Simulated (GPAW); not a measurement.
# Screening of a field by 2H-WOS monolayer, part 2 of 2

Aim: the dipole that a field along the normal induces in 2H-WOS monolayer.

GPAW 26.7.0; GPAW, PAW setups; layer in a repeated cell with vacuum, relaxation of atoms and in-plane cell (the session's first sound run).

So far, upper work function (eV): step 3 (plane waves, PBE) 5.69.

**5. Field on**

Contents of run.py:

```python
import json
import numpy as np
from ase import Atoms
from gpaw import GPAW, PW
from gpaw.external import ConstantElectricField

slab = Atoms(
    ['S', 'W', 'O'],
    positions=[
        [-0.00000, 1.72636, 7.00000],
        [0.00000, -0.00000, 8.64129],
        [0.00000, 1.72636, 9.81273]],
    cell=[[2.99015, 0.0, 0.0], [-1.49508, 2.58955, 0.0], [0.0, 0.0, 16.8127]],
    pbc=[True, True, False])

slab.calc = GPAW(mode=PW(500), xc='PBE', kpts={'size': (12, 12, 1), 'gamma': True},
                 occupations={'name': 'fermi-dirac', 'width': 0.05}, nbands='160%',
                 convergence={'density': 1e-05}, maxiter=200,
                 poissonsolver={'dipolelayer': 'xy'},
                 external=ConstantElectricField(-0.1, [0, 0, 1]),
                 symmetry={'tolerance': 1e-3}, txt='slab.txt')
result = {}
energy = slab.get_potential_energy()
fermi = slab.calc.get_fermi_level()
v = slab.calc.get_electrostatic_potential().mean((0, 1)) - fermi
n = slab.calc.get_pseudo_density().mean((0, 1))
L = slab.cell[2, 2]
z = np.arange(len(v)) * L / len(v)
low, high = slab.positions[:, 2].min(), slab.positions[:, 2].max()
below, above = np.interp([low - 4.8, high + 4.8], z, v)
slopes = [np.interp(x, z, np.gradient(v, z)) for x in (low - 4.8, high + 4.8)]
eps = np.array([[slab.calc.get_eigenvalues(k, s) for k in range(len(slab.calc.get_ibz_k_points()))]
                for s in range(slab.calc.get_number_of_spins())]) - fermi
top, bottom = eps[eps < 0].max(), eps[eps > 0].min()
dipole = slab.get_dipole_moment()[2]
print(f'energy {energy:.4f} eV, Fermi level {fermi:.4f} eV, dipole {dipole:.5f} e A')
print(f'potential 4.8 A off the faces, from the Fermi level: lower {below:.4f} eV, upper {above:.4f} eV')
print(f'slope of the potential there: lower {slopes[0]:.5f}, upper {slopes[1]:.5f} eV/A')
print(f'nearest levels on the mesh: {top:.4f} and {bottom:.4f} eV')
print('magnetic moment', round(slab.get_magnetic_moment(), 3))
result.update(energy=energy, fermi=fermi, dipole=dipole, below=below, above=above, slopes=slopes, edges=[top, bottom],
              z=z.tolist(), v=v.tolist(), n=n.tolist(), positions=slab.positions.tolist(),
              forces=slab.get_forces(apply_constraint=False).tolist(), moments=slab.get_magnetic_moments().tolist())
json.dump(result, open('result.json', 'w'))
```

Run with:

```console
$ OMP_NUM_THREADS=1 OPENBLAS_NUM_THREADS=1 python run.py
```

It took 1.7 min on 1 thread of Arm Neoverse V1, shared host; peak memory 0.33 GiB.

Numbers from this step:

```yaml
dipole_along_the_normal: -0.08990 e·Å
levels_nearest_the_fermi_level_on_the_mesh: -0.8208, 0.8453 eV from the Fermi level
potential_below_the_slab_the_applied_field_s_own_ramp_left_out: 3.777 eV from the Fermi level
potential_above_the_slab_the_applied_field_s_own_ramp_left_out: 5.877 eV from the Fermi level
```

The electrostatic potential energy of an electron (without an applied field's), less the Fermi level, planar mean by z:

z (Å), electrostatic potential energy of an electron (without an applied field's), less the Fermi level, planar mean (eV) and a bar from the least value:
```
      0.0        4.8 #############################
      0.5        3.8 ############################
      1.0        3.8 ############################
      1.5        3.8 ############################
      2.0        3.8 ############################
      2.5        3.8 ############################
      3.0        3.8 ############################
      3.5        3.8 ############################
      4.0        3.8 ############################
      4.5        3.8 ############################
      5.0        3.7 ############################
      5.5        3.3 ############################
      6.0        1.4 ##########################
      6.5       -7.3 ##################
      7.0      -23.4 ###
      7.5      -10.0 ################
      8.0      -11.7 ##############
      8.5      -27.1 
      9.0      -20.7 ######
      9.5      -10.6 ###############
     10.0       -7.3 ##################
     10.5        3.7 ############################
     11.0        5.5 ##############################
     11.5        5.8 ##############################
     12.0        5.9 ##############################
     12.5        5.9 ##############################
     13.0        5.9 ##############################
     13.5        5.9 ##############################
     14.0        5.9 ##############################
     14.5        5.9 ##############################
     15.0        5.9 ##############################
     15.5        5.9 ##############################
     16.0        5.9 ##############################
     16.5        5.7 ##############################
```

The dipole is now -0.0899 e Å, against -0.071 in the run without a field.

**6. In a field**

Edit run.py of step 5 so:

```diff
@@ -19,3 +19,3 @@
                  poissonsolver={'dipolelayer': 'xy'},
-                 external=ConstantElectricField(-0.1, [0, 0, 1]),
+                 external=ConstantElectricField(-0.05, [0, 0, 1]),
                  symmetry={'tolerance': 1e-3}, txt='slab.txt')
```

Wall time 1.7 min (1 thread); peak memory 0.33 GiB.

**7. Field on**

Edit run.py of step 6 so:

```diff
@@ -19,3 +19,3 @@
                  poissonsolver={'dipolelayer': 'xy'},
-                 external=ConstantElectricField(-0.05, [0, 0, 1]),
+                 external=ConstantElectricField(0.05, [0, 0, 1]),
                  symmetry={'tolerance': 1e-3}, txt='slab.txt')
```

Elapsed: 1.7 min, on 1 thread; peak memory 0.33 GiB.

Electrostatic potential energy of an electron (without an applied field's), less the Fermi level, planar mean against z:

z (Å), electrostatic potential energy of an electron (without an applied field's), less the Fermi level, planar mean (eV) and a bar from the least value:
```
      0.0        4.9 #############################
      0.5        4.1 #############################
      1.0        4.1 #############################
      1.5        4.1 #############################
      2.0        4.1 #############################
      2.5        4.1 #############################
      3.0        4.1 #############################
      3.5        4.1 #############################
      4.0        4.1 #############################
      4.5        4.1 #############################
      5.0        4.0 #############################
      5.5        3.6 ############################
      6.0        1.7 ##########################
      6.5       -7.1 ##################
      7.0      -23.2 ####
      7.5       -9.9 ################
      8.0      -11.7 ##############
      8.5      -27.1 
      9.0      -20.8 ######
      9.5      -10.7 ###############
     10.0       -7.5 ##################
     10.5        3.4 ############################
     11.0        5.3 ##############################
     11.5        5.5 ##############################
     12.0        5.6 ##############################
     12.5        5.6 ##############################
     13.0        5.6 ##############################
     13.5        5.6 ##############################
     14.0        5.6 ##############################
     14.5        5.6 ##############################
     15.0        5.6 ##############################
     15.5        5.6 ##############################
     16.0        5.6 ##############################
     16.5        5.5 ##############################
```

**8. In a field**

Edit run.py of step 7 so:

```diff
@@ -19,3 +19,3 @@
                  poissonsolver={'dipolelayer': 'xy'},
-                 external=ConstantElectricField(0.05, [0, 0, 1]),
+                 external=ConstantElectricField(0.1, [0, 0, 1]),
                  symmetry={'tolerance': 1e-3}, txt='slab.txt')
```

It took 100 s on 1 thread; peak memory 0.33 GiB.

The dipole is now -0.0531 e Å, against -0.071 in the run without a field.

**9. Field on**

Edit run.py of step 8 so:

```diff
@@ -19,3 +19,3 @@
                  poissonsolver={'dipolelayer': 'xy'},
-                 external=ConstantElectricField(0.1, [0, 0, 1]),
+                 external=ConstantElectricField(0.2, [0, 0, 1]),
                  symmetry={'tolerance': 1e-3}, txt='slab.txt')
```

Wall time 1.7 min (1 thread); peak memory 0.33 GiB.

The dipole is now -0.0346 e Å, against -0.071 in the run without a field.

**10. Field on**

Edit run.py of step 9 so:

```diff
@@ -19,3 +19,3 @@
                  poissonsolver={'dipolelayer': 'xy'},
-                 external=ConstantElectricField(0.2, [0, 0, 1]),
+                 external=ConstantElectricField(0.3, [0, 0, 1]),
                  symmetry={'tolerance': 1e-3}, txt='slab.txt')
```

It took 1.7 min on 1 thread; peak memory 0.33 GiB.

The dipole is now -0.0161 e Å, against -0.071 in the run without a field.

**11. The series**

The members are put on one axis.

This step: induced dipole against applied field (GPAW 26.7.0).

Table of dipole along the normal by field:

```
field (V/Å)  dipole along the normal (e·Å)
     -0.200                         -0.108
     -0.100                        -0.0899
     -0.050                        -0.0807
      0.000                        -0.0713
      0.050                        -0.0623
      0.100                        -0.0531
      0.200                        -0.0346
      0.300                        -0.0161
```

**12. Results**

| Quantity | Value |
| --- | --- |
| work function, upper and lower face (Fermi level placed in the gap by the smearing) | 5.686 and 4.016 eV |
| ionisation energy from the upper face (highest filled level on the mesh) | 6.50 eV |
| electron affinity from the upper face (lowest empty Kohn-Sham level on the mesh) | 4.84 eV |
| dipole along the normal | -0.0713 e Å |
| induced dipole per field | 0.184 e Å per V/Å |
| out-of-plane polarisability per area, α/(ε0 A) | 4.31 Å |

The field induces 0.184 e Å per V/Å, a polarisable thickness α/(ε0 A) of 4.31 Å beside 2.81 Å between the outermost nuclei. A perfect conductor would give the distance between its two image planes; a dielectric of thickness t gives t(1 - 1/ε). The two faces differ by 1.7 eV, the step that the slab's dipole makes (e p/(ε0 A) gives 1.7 eV), so the dipole layer is needed. The levels nearest the Fermi level on the mesh lie 1.66 eV apart, so the slab is gapped there: the smearing puts the Fermi level inside the gap, and from either face the ionisation energy is the work function plus 0.82 eV. Both are Kohn-Sham levels on the mesh, and semilocal gaps are too small, so the affinity tends to come out too large and the ionisation energy too small. The induced dipole is linear in the field over this range. With elements this heavy, spin-orbit coupling can move band edges by tenths of an eV. The relaxation of atoms and cell ran in a fully periodic cell without the dipole layer, so the atoms of this polar layer felt a small spurious field. The layer's cell and atoms come from the relaxation; spin-orbit coupling and temperature are left out.

[Logs are printed without paths, hosts, clocks, repeated set-up lines and the standing remarks that a program may print on its own settings, such as how far it seeks lower states.]

[Hosts, paths, dates, database ids (printed as entryN), source tags and the programs' standing remarks are cut or masked in the printed files.]
